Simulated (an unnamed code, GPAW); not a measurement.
# 1T-ZrS2 bilayer, AA: simulated STM images

What would a tunnelling microscope show on 1T-ZrS2 bilayer, AA?

Method: unnamed-code plane waves; layer without images along its normal, relaxation of atoms and in-plane cell, with D3(BJ) dispersion, in the first sound run; inputs show where later runs differ, in GPAW 26.7.0 and the unnamed code.

## 1. Starting point

The cell holds 6 atoms: 4 S and 2 Zr. Cell: a = 3.680 Å, b = 3.680 Å, c = 25.302 Å, α = 90.0°, β = 90.0°, γ = 120.0°. Regions: layer 1: 1T-ZrS2, 3 atoms (2 S and 1 Zr); layer 2: 1T-ZrS2, 3 atoms (2 S and 1 Zr). Vacuum lies along c.

As a file:

```cif
data_structure
_symmetry_space_group_name_H-M 'P 1'
_symmetry_Int_Tables_number 1
_cell_length_a 3.6800
_cell_length_b 3.6800
_cell_length_c 25.3016
_cell_angle_alpha 90.000
_cell_angle_beta 90.000
_cell_angle_gamma 120.000
_cell_volume 296.74
loop_
_atom_site_label
_atom_site_type_symbol
_atom_site_fract_x
_atom_site_fract_y
_atom_site_fract_z
_atom_site_occupancy
S1 S 0.66667 0.33333 0.31619 1
Zr2 Zr 0.00000 0.00000 0.37845 1
S3 S 0.33333 0.66667 0.44072 1
S4 S 0.66667 0.33333 0.55928 1
Zr5 Zr 0.00000 0.00000 0.62155 1
S6 S 0.33333 0.66667 0.68381 1
```

## 2. Relaxing the atoms

The atoms are relaxed first, since the surface dipole, and with it the work function, follows the positions of the outer layers.

Contents of input.yaml:

```yaml
crystal:
  lattice:
    - [3.68, 0.0, 0.0]
    - [-1.84, 3.1869734859, 0.0]
    - [0.0, 0.0, 25.3016082617]
  atoms:
    - { symbol: S, position: [0.6666666667, 0.3333333333, 0.3161854344] }
    - { symbol: Zr, position: [0.0, 0.0, 0.3784503327] }
    - { symbol: S, position: [0.3333333333, 0.6666666667, 0.440715231] }
    - { symbol: S, position: [0.6666666667, 0.3333333333, 0.559284769] }
    - { symbol: Zr, position: [0.0, 0.0, 0.6215496673] }
    - { symbol: S, position: [0.3333333333, 0.6666666667, 0.6838145656] }
  periodic: [true, true, false]
kpoints:
  mp_grid: { grid: [9, 9, 1] }
hamiltonian:
  xc: pbe
  dispersion: d3bj
scf:
  occupations: { method: fermi_dirac, width: 0.05 }
relax:
  f_tol: 0.01
  max_steps: 90
  cell: {}
```

Launch:

```bash
> dft run input.yaml --threads 2 --pin off --max-ram 4096MiB --backend cpu --events-out ev --progress --plain --runs-dir out
```

Numbers of over 12 decimals in the logs are rounded to 6 here.

What it wrote:

```text
Warning: crystal.periodic: the lattice vector that does not repeat stood 0.000° off the slab's normal, 25.302 Å along it as the deck builds it. The run solves the slab on a vector along the normal, 42.403 Å long, with every atom where it was (on the deck's vector they left 16.00 Å outside them, and the widest stretch free of ions among them is 3.00 Å). A fractional position that the run reports is one of the run's ce [...]
crystal.periodic: the lattice vector that does not repeat stood 0.000° off the slab's normal, 25.302 Å along it as the deck builds it. The run solves the slab on a vector along the normal, 42.403 Å long, with every atom where it was (on the deck's vector they left 16.00 Å outside them, and the widest stretch free of ions among them is 3.00 Å). A fractional position that the run reports is one of the run's cell, which [...]
Engine: dft, x86_64-unknown-linux-gnu
Pseudopotentials: kind: paw
Pseudopotential: S, paw, valence charge 6, recommended cutoff 420 eV (normal), S.paw
Pseudopotential: Zr, paw, valence charge 12, recommended cutoff 420 eV (normal), Zr.paw
Functional definition: PBE
  parameter kappa = 0.804
  parameter beta = 0.066725
  exchange = pbe_x(kappa = kappa, mu = beta*pi^2/3)
  correlation = pbe_c(beta = beta)
Crystal: 6 atoms, lattice volume = 497.308 Å³
Basis set: ecut = 420 eV, 9717 PW (Γ), exchange–correlation on 50×50×576 points (8 copies of the dense FFT grid, shifted against one another)
Bands: 30, of which v1, the nominal top of the filled ones, is band 24 counted from 1 (23 counted from 0)
Symmetry: 12 space group operations
Space group: P-3m1 (ITA 164), of the structure as read, at distance tolerance 7.9e-5 Å
k-points: 12 of 81
Non-local potential: S, projectors of the file, l = 0: 2, l = 1: 2, l = 2: 2
Non-local potential: Zr, projectors of the file, l = 0: 3, l = 1: 2, l = 2: 2, l = 3: 2
PAW form: soft (Blöchl's): semilocal exchange-correlation on the pseudo side does not see the compensation charge
PAW one-centre angular grid: S, 110 points (default); XC on 64 Gauss nodes
PAW one-centre angular grid: Zr, 590 points (default); XC on 64 Gauss nodes
Initial density: superposition of atomic densities (neutral atoms: chi_scale 0, normalization atom), corrected by the library's trained network
Initial wavefunctions: pseudopotential atomic-orbital guess
Functional: x = pbe(κ = 0.804, μ = 0.219515), c = pbe(β = 0.066725)
SCF iter   1: F=—  HF=-11986.626151 eV  |F-HF|=—  |Δ(HF+E_count)|=         —  Δρ=7.26e-4  dr2=1.53e-2  ethr=1.77e-3  ⟨swp⟩=9.8  Hψ=2250  notcnv=0
preconditioner: auto → Resta (q_TF=auto, 1.848 Å⁻¹)  ε∞=2.9  [insulator: Δε(μ)=0.767 eV  Ē_g=6.880 eV  σ=0.050 eV  W_gap=1.00  n_scr=24 (ndim 8)  ℏωp=9.4 eV  f_vac=0.696  D(μ)=0.00/eV (n_scr^D=0)  ε∞_Penn≈2.9  vacuum switching on, ρ_ref=3.4e-3 e/Å³]
SCF iter   2: F=—  HF=-11986.625754 eV  |F-HF|=—  |Δ(HF+E_count)|=   3.98e-4  Δρ=6.30e-4  dr2=1.16e-2  ethr=3.19e-5  ⟨swp⟩=3.4  Hψ=888  notcnv=0  defer=5
SCF iter   3: F=—  HF=-11986.624739 eV  |F-HF|=—  |Δ(HF+E_count)|=   1.01e-3  Δρ=2.55e-4  dr2=5.51e-4  ethr=2.41e-5  ⟨swp⟩=2.0  Hψ=442  notcnv=0  defer=5
SCF iter   4: F=—  HF=-11986.625606 eV  |F-HF|=—  |Δ(HF+E_count)|=   8.67e-4  Δρ=8.10e-5  dr2=9.79e-5  ethr=1.15e-6  ⟨swp⟩=3.2  Hψ=729  notcnv=0  defer=5
SCF iter   5: F=—  HF=-11986.625842 eV  |F-HF|=—  |Δ(HF+E_count)|=   2.37e-4  Δρ=4.81e-5  dr2=3.37e-5  ethr=2.04e-7  ⟨swp⟩=2.8  Hψ=675  notcnv=0  defer=5
SCF iter   6: F=—  HF=-11986.625834 eV  |F-HF|=—  |Δ(HF+E_count)|=   8.65e-6  Δρ=1.63e-5  dr2=5.21e-6  ethr=7.03e-8  ⟨swp⟩=2.6  Hψ=559  notcnv=0  defer=5
SCF iter   7: F=—  HF=-11986.625836 eV  |F-HF|=—  |Δ(HF+E_count)|=   2.04e-6  Δρ=5.75e-6  dr2=2.06e-7  ethr=1.09e-8  ⟨swp⟩=3.1  Hψ=631  notcnv=0  defer=5
SCF iter   8: F=-11986.625837 eV  HF=-11986.625837 eV  |F-HF|=1.38e-8  |Δ(HF+E_count)|=   8.60e-7  Δρ=1.19e-6  dr2=8.10e-9  ethr=2.08e-10  ⟨swp⟩=6.6  Hψ=1648  notcnv=0
SCF 1 converged in 8 iterations: F = -11986.625837 eV  dr2 = 8.10e-9
  greatest PAW one-centre occupation: 0.995 electrons in one spin orbital (limit 2), on the Zr atom at site 4 (counted from 0), in its partial waves of l = 0
relax step   1: F+E_penalty+E_count = -11986.62583669 eV  Δ(F+E_penalty+E_count) = +0.000e0 eV  max|allowed force component| = 1.363e0 eV/Å  Δτ_max = 0.0000 Å  P = -7.530 N/m  Ω = 497.308 Å³  fix = [c, alpha, beta]  reactions: c +0.000 N/m  (8 SCF iters, dr2 threshold 1.00e-7 eV, accepted)
Crystal: 6 atoms, lattice volume = 489.249 Å³
Basis set: ecut = 420 eV, 9417 PW (Γ), exchange–correlation on 50×50×576 points (8 copies of the dense FFT grid, shifted against one another)
Initial density: handed on by an earlier stage of this run
Initial wavefunctions: those handed on with the density
iter 1 solved again at ethr=1.26e-3 eV; its pass at ethr=3.10e-3 eV (dr2=6.03e-1 eV) is discarded
SCF iter   1: F=—  HF=-11987.029632 eV  |F-HF|=—  |Δ(HF+E_count)|=         —  Δρ=5.90e-3  dr2=6.81e-1  ethr=1.26e-3  ⟨swp⟩=2.0  Hψ=2597  notcnv=0
preconditioner: auto → Resta (q_TF=auto, 1.853 Å⁻¹)  ε∞=2.7  [insulator: Δε(μ)=1.175 eV  Ē_g=7.187 eV  σ=0.050 eV  W_gap=1.00  n_scr=24 (ndim 8)  ℏωp=9.5 eV  f_vac=0.705  D(μ)=0.00/eV (n_scr^D=0)  ε∞_Penn≈2.7  vacuum switching on, ρ_ref=3.7e-3 e/Å³]
SCF iter   2: F=—  HF=-11986.897287 eV  |F-HF|=—  |Δ(HF+E_count)|=   1.32e-1  Δρ=2.78e-3  dr2=6.75e-2  ethr=1.26e-3  ⟨swp⟩=3.1  Hψ=677  notcnv=0
SCF iter   3: F=—  HF=-11986.881159 eV  |F-HF|=—  |Δ(HF+E_count)|=   1.61e-2  Δρ=1.06e-3  dr2=7.66e-3  ethr=1.41e-4  ⟨swp⟩=3.0  Hψ=786  notcnv=0
SCF iter   4: F=—  HF=-11986.879998 eV  |F-HF|=—  |Δ(HF+E_count)|=   1.16e-3  Δρ=3.95e-4  dr2=2.19e-3  ethr=1.60e-5  ⟨swp⟩=3.3  Hψ=771  notcnv=0
SCF iter   5: F=—  HF=-11986.879855 eV  |F-HF|=—  |Δ(HF+E_count)|=   1.43e-4  Δρ=1.94e-4  dr2=5.24e-4  ethr=4.56e-6  ⟨swp⟩=3.2  Hψ=623  notcnv=0
SCF iter   6: F=—  HF=-11986.879985 eV  |F-HF|=—  |Δ(HF+E_count)|=   1.30e-4  Δρ=6.84e-5  dr2=4.71e-5  ethr=1.09e-6  ⟨swp⟩=2.6  Hψ=513  notcnv=0
SCF iter   7: F=—  HF=-11986.879993 eV  |F-HF|=—  |Δ(HF+E_count)|=   7.40e-6  Δρ=1.43e-5  dr2=1.39e-6  ethr=9.81e-8  ⟨swp⟩=2.7  Hψ=667  notcnv=0
SCF iter   8: F=-11986.879994 eV  HF=-11986.879994 eV  |F-HF|=2.30e-8  |Δ(HF+E_count)|=   1.07e-6  Δρ=2.20e-6  dr2=3.13e-8  ethr=1.25e-9  ⟨swp⟩=6.7  Hψ=1694  notcnv=0
SCF 2 converged in 8 iterations: F = -11986.879994 eV  dr2 = 3.13e-8
relax step   2: F+E_penalty+E_count = -11986.87999395 eV  Δ(F+E_penalty+E_count) = -2.542e-1 eV  max|allowed force component| = 8.805e-1 eV/Å  Δτ_max = 0.1949 Å  P = +3.652 N/m  Ω = 489.249 Å³  energy of the carried Pulay correction = +1.885e-4 eV  fix = [c, alpha, beta]  reactions: c +0.000 N/m  (8 SCF iters, dr2 threshold 6.00e-7 eV, accepted)
Crystal: 6 atoms, lattice volume = 489.418 Å³
iter 1 solved again at ethr=5.70e-4 eV; its pass at ethr=3.10e-3 eV (dr2=2.74e-1 eV) is discarded
SCF iter   1: F=—  HF=-11987.055287 eV  |F-HF|=—  |Δ(HF+E_count)|=         —  Δρ=5.69e-3  dr2=2.67e-1  ethr=5.70e-4  ⟨swp⟩=2.0  Hψ=2541  notcnv=0
preconditioner: auto → Resta (q_TF=auto, 1.853 Å⁻¹)  ε∞=2.7  [insulator: Δε(μ)=1.125 eV  Ē_g=7.287 eV  σ=0.050 eV  W_gap=1.00  n_scr=24 (ndim 8)  ℏωp=9.5 eV  f_vac=0.707  D(μ)=0.00/eV (n_scr^D=0)  ε∞_Penn≈2.7  vacuum switching on, ρ_ref=3.9e-3 e/Å³]
SCF iter   2: F=—  HF=-11987.032269 eV  |F-HF|=—  |Δ(HF+E_count)|=   2.30e-2  Δρ=2.82e-3  dr2=1.24e-1  ethr=5.57e-4  ⟨swp⟩=2.9  Hψ=616  notcnv=0
SCF iter   3: F=—  HF=-11987.020708 eV  |F-HF|=—  |Δ(HF+E_count)|=   1.16e-2  Δρ=2.06e-3  dr2=2.58e-2  ethr=2.59e-4  ⟨swp⟩=3.2  Hψ=687  notcnv=0
SCF iter   4: F=—  HF=-11987.020239 eV  |F-HF|=—  |Δ(HF+E_count)|=   4.70e-4  Δρ=8.82e-4  dr2=7.23e-3  ethr=5.36e-5  ⟨swp⟩=2.9  Hψ=630  notcnv=0
SCF iter   5: F=—  HF=-11987.019543 eV  |F-HF|=—  |Δ(HF+E_count)|=   6.96e-4  Δρ=2.36e-4  dr2=1.89e-4  ethr=1.51e-5  ⟨swp⟩=2.9  Hψ=649  notcnv=0
SCF iter   6: F=—  HF=-11987.019927 eV  |F-HF|=—  |Δ(HF+E_count)|=   3.84e-4  Δρ=5.61e-5  dr2=1.26e-5  ethr=3.93e-7  ⟨swp⟩=2.8  Hψ=768  notcnv=0
SCF iter   7: F=-11987.019932 eV  HF=-11987.019931 eV  |F-HF|=1.55e-7  |Δ(HF+E_count)|=   4.60e-6  Δρ=9.68e-6  dr2=4.82e-7  ethr=1.25e-9  ⟨swp⟩=5.2  Hψ=2179  notcnv=0
SCF 3 converged in 7 iterations: F = -11987.019932 eV  dr2 = 4.82e-7
relax step   3: F+E_penalty+E_count = -11987.01993159 eV  Δ(F+E_penalty+E_count) = -1.399e-1 eV  max|allowed force component| = 7.148e-2 eV/Å  Δτ_max = 0.1935 Å  P = -0.784 N/m  Ω = 489.418 Å³  energy of the carried Pulay correction = +1.845e-4 eV  fix = [c, alpha, beta]  reactions: c -0.000 N/m  (7 SCF iters, dr2 threshold 6.00e-7 eV, accepted)
[...]
relax step   4: F+E_penalty+E_count = -11987.00644418 eV  Δ(F+E_penalty+E_count) = +1.349e-2 eV  max|allowed force component| = 1.519e-1 eV/Å  Δτ_max = 0.1950 Å  P = +0.050 N/m  Ω = 486.716 Å³  energy of the carried Pulay correction = +2.484e-4 eV  fix = [c, alpha, beta]  (9 SCF iters, dr2 threshold 4.12e-7 eV, rejected (line search))
[...]
relax step   5: F+E_penalty+E_count = -11987.02634138 eV  Δ(F+E_penalty+E_count) = -6.410e-3 eV  max|allowed force component| = 2.088e-2 eV/Å  Δτ_max = 0.0533 Å  P = -0.022 N/m  Ω = 487.302 Å³  energy of the carried Pulay correction = +2.345e-4 eV  fix = [c, alpha, beta]  reactions: c -0.000 N/m  (12 SCF iters, accepted)
[...]
relax step   6: F+E_penalty+E_count = -11987.02710341 eV  Δ(F+E_penalty+E_count) = -7.620e-4 eV  max|allowed force component| = 2.656e-3 eV/Å  Δτ_max = 0.0231 Å  P = +0.016 N/m  Ω = 486.953 Å³  energy of the carried Pulay correction = +2.428e-4 eV  fix = [c, alpha, beta]  reactions: c +0.000 N/m  (8 SCF iters, dr2 threshold 2.72e-8 eV, accepted)
Initial wavefunctions: pseudopotential atomic-orbital guess (no wavefunctions were taken with the density)
iter 1 solved again at ethr=6.41e-8 eV; its pass at ethr=3.10e-3 eV (dr2=3.08e-5 eV) is discarded
SCF iter   1: F=—  HF=-11987.026736 eV  |F-HF|=—  |Δ(HF+E_count)|=         —  Δρ=1.00e-5  dr2=6.55e-8  ethr=6.41e-8  ⟨swp⟩=6.8  Hψ=4255  notcnv=0
preconditioner: auto → Resta (q_TF=auto, 1.854 Å⁻¹)  ε∞=2.7  [insulator: Δε(μ)=1.037 eV  Ē_g=7.248 eV  σ=0.050 eV  W_gap=1.00  n_scr=24 (ndim 8)  ℏωp=9.5 eV  f_vac=0.710  D(μ)=0.00/eV (n_scr^D=0)  ε∞_Penn≈2.7  vacuum switching on, ρ_ref=3.8e-3 e/Å³]
SCF iter   2: F=—  HF=-11987.026828 eV  |F-HF|=—  |Δ(HF+E_count)|=   9.21e-5  Δρ=5.14e-6  dr2=1.83e-8  ethr=1.36e-10  ⟨swp⟩=3.9  Hψ=1054  notcnv=0
SCF iter   3: F=—  HF=-11987.026828 eV  |F-HF|=—  |Δ(HF+E_count)|=   4.65e-8  Δρ=1.41e-6  dr2=1.97e-8  ethr=3.81e-11  ⟨swp⟩=2.6  Hψ=698  notcnv=0
SCF iter   4: F=—  HF=-11987.026828 eV  |F-HF|=—  |Δ(HF+E_count)|=  6.57e-10  Δρ=3.26e-7  dr2=9.00e-10  ethr=3.81e-11  ⟨swp⟩=2.9  Hψ=578  notcnv=0
SCF iter   5: F=—  HF=-11987.026828 eV  |F-HF|=—  |Δ(HF+E_count)|=  6.18e-11  Δρ=1.44e-7  dr2=2.72e-10  ethr=1.88e-12  ⟨swp⟩=3.6  Hψ=788  notcnv=0
SCF iter   6: F=—  HF=-11987.026828 eV  |F-HF|=—  |Δ(HF+E_count)|=  5.46e-11  Δρ=6.86e-8  dr2=7.04e-11  ethr=1.00e-12  ⟨swp⟩=1.2  Hψ=372  notcnv=0
SCF iter   7: F=-11987.026828 eV  HF=-11987.026828 eV  |F-HF|=6.18e-11  |Δ(HF+E_count)|=  2.36e-11  Δρ=2.16e-8  dr2=5.68e-12  ethr=1.00e-12  ⟨swp⟩=8.4  Hψ=2435  notcnv=0
SCF 7 converged in 7 iterations: F = -11987.026828 eV  dr2 = 5.68e-12
relax step   7: F+E_penalty+E_count = -11987.02682848 eV  Δ(F+E_penalty+E_count) = +2.749e-4 eV  max|allowed force component| = 2.674e-3 eV/Å  Δτ_max = 0.0000 Å  P = +0.017 N/m  Ω = 486.953 Å³  fix = [c, alpha, beta]  reactions: c +0.000 N/m  stress off target by 1.73e-2 N/m on what of the cell is left free  SCF on the basis re-selected at this cell (its energy is not comparable with the rows above)  (7 SCF iters)
basis re-selected at this cell: Δ(F+E_penalty+E_count) = +2.749e-4 eV, ΔP = +0.002 N/m vs the last step (what re-selecting the basis moved, of the pressure what is left beyond the Pulay correction that the steps carried, after the strain that the cell walked since its last selection, with what the two solves' SCF thresholds leave and, on support functions, any second-order correction that the steps lacked; it is no m [...]
SCF converged after 7 iterations
Free energy (F): -11987.026828 eV
Harris-Foulkes:  -11987.026828 eV  (|F-HF|=6.18e-11)
Internal energy: -11987.026825 eV  (E = F + TS)
E sigma→0 (E₀):  -11987.026827 eV
Entropy (-TS):   -0.000004 eV (-0.001 meV/atom)
Fermi energy:    -5.887213 eV
--- Per-component energies (eV) ---
  E_band       = -971.269001
  E_kinetic    = 1094.282046
  E_local      = -130008.129857  (includes V_loc(G=0)·N_el)
  E_nonlocal   = 269.263959
  E_hartree    = 64293.042422
  E_xc         = -714.037515
  E_vxc        = -734.316820  (∫ρ·V_xc dr)
  E_paw        = -8307.709828  (= ΣΔE_a)
  E_vpaw       = -178.453011  (= ΣTr[D̂ρ^β])
  E_aug_tail   = 0.000054  (compensation charges beyond the density's cutoff)
  E_ewald      = 61388.066322
  E_disp       = -1.804429  (pairwise vdW)
  E_smearing   = -0.000004  (= −TS)
  E_closure    = 0.000000  (closes the sum)
  Σ components = -11987.026828   (vs F -11987.026828, Δ=0.00e0)
--- Forces (eV/Å), atoms counted from 1 ---
  atom   1  S      0.00000000     0.00000000     0.00129422
  atom   2  Zr     0.00000000     0.00000000     0.00267449
  atom   3  S      0.00000000     0.00000000     0.00022014
  atom   4  S     -0.00000000     0.00000000    -0.00022014
  atom   5  Zr    -0.00000000    -0.00000000    -0.00267449
  atom   6  S     -0.00000000     0.00000000    -0.00129422
  max |Σ_I F_I| component: 1.84e-17 eV/Å
--- 2D stress c σ (N/m, compression-positive) ---
        0.017329       0.000000      -0.000000
        0.000000       0.017329      -0.000000
       -0.000000      -0.000000       0.000000
  P = ½ c Tr σ = 0.0173 N/m
--- Relaxed structure (6 steps of the walk, 5 accepted, 1 SCFs on fresh bases) ---
  F+E_penalty+E_count = -11987.02682848 eV   max|allowed force component| = 2.674e-3 eV/Å   (the final SCF, on the basis selected at the relaxed cell)
  cell:  # Å, volume = 486.9526 Å³
    - [3.641486, 0.0, 0]
    - [-1.820743, 3.153619, 0]
    - [0, 0, 42.403217]
  atoms:
    - { symbol: S, position: [0.666667, 0.333333, 0.196114] }
    - { symbol: Zr, position: [0, 0, 0.230580] }
    - { symbol: S, position: [0.333333, 0.666667, 0.264980] }
    - { symbol: S, position: [0.666667, 0.333333, 0.331711] }
    - { symbol: Zr, position: [0, 0, 0.366111] }
    - { symbol: S, position: [0.333333, 0.666667, 0.400577] }
```

It took 39 s on 2 threads of Intel Xeon Platinum 8559C (Emerald Rapids), shared host; peak memory 0.8 GiB.

Step by step:

```csv
step,energy less that of the first step (eV),largest force component (eV/Å),volume (Å³)
1,0.0000,1.3633,497.31
2,-0.2542,0.8805,489.25
3,-0.3941,0.0715,489.42
4,-0.3806,0.1519,486.72
5,-0.4005,0.0209,487.30
6,-0.4013,0.0027,486.95
7*,-0.4010,0.0027,486.95
```

Relaxation steps marked * repeat the geometry before them on a plane-wave basis chosen anew for their cell, so energy and pressure can jump there. Relaxation step 4 was tried and not accepted.

Forces are held to the 12 operations that the run works with; a distortion that breaks them can't arise in this run.

```csv
cell as run,before,after,change
a (Å),3.680,3.641,-1.0 %
b (Å),3.680,3.641,-1.0 %
```

The atoms that moved most (Å, along periodic axes as changes of fractional coordinates times the final cell, across vacuum about the mean position):

```csv
atom,dx,dy,dz,length
S1,0.000,0.000,0.316,0.316
S6,0.000,0.000,-0.316,0.316
Zr5,0.000,0.000,-0.202,0.202
Zr2,0.000,0.000,0.202,0.202
S4,0.000,0.000,-0.085,0.085
S3,0.000,0.000,0.085,0.085
```

The relaxed structure:

```xyz
6
Lattice="3.6415 0.0000 0.0000 -1.8207 3.1536 0.0000 0.0000 0.0000 42.4032" Properties=species:S:1:pos:R:3
S     1.8207    1.0512    8.3159
Zr    0.0000    0.0000    9.7773
S     0.0000    2.1024   11.2360
S     1.8207    1.0512   14.0656
Zr    0.0000    0.0000   15.5243
S     0.0000    2.1024   16.9858
```

Numbers from this step:

* free energy: -11987.0268 eV
* gap by band count: 1.037 eV
* symmetry operations: 12

The relaxation lowered the energy of the cell by 0.401 eV.

(Part 1 of 3 ends here.)

[Logs are printed without paths, hosts, clocks, repeated set-up lines and the standing remarks that a program may print on its own settings, such as how far it seeks lower states.]

[Hosts, paths, dates, database ids (printed as entryN), source tags and the programs' standing remarks are cut or masked in the printed files.]
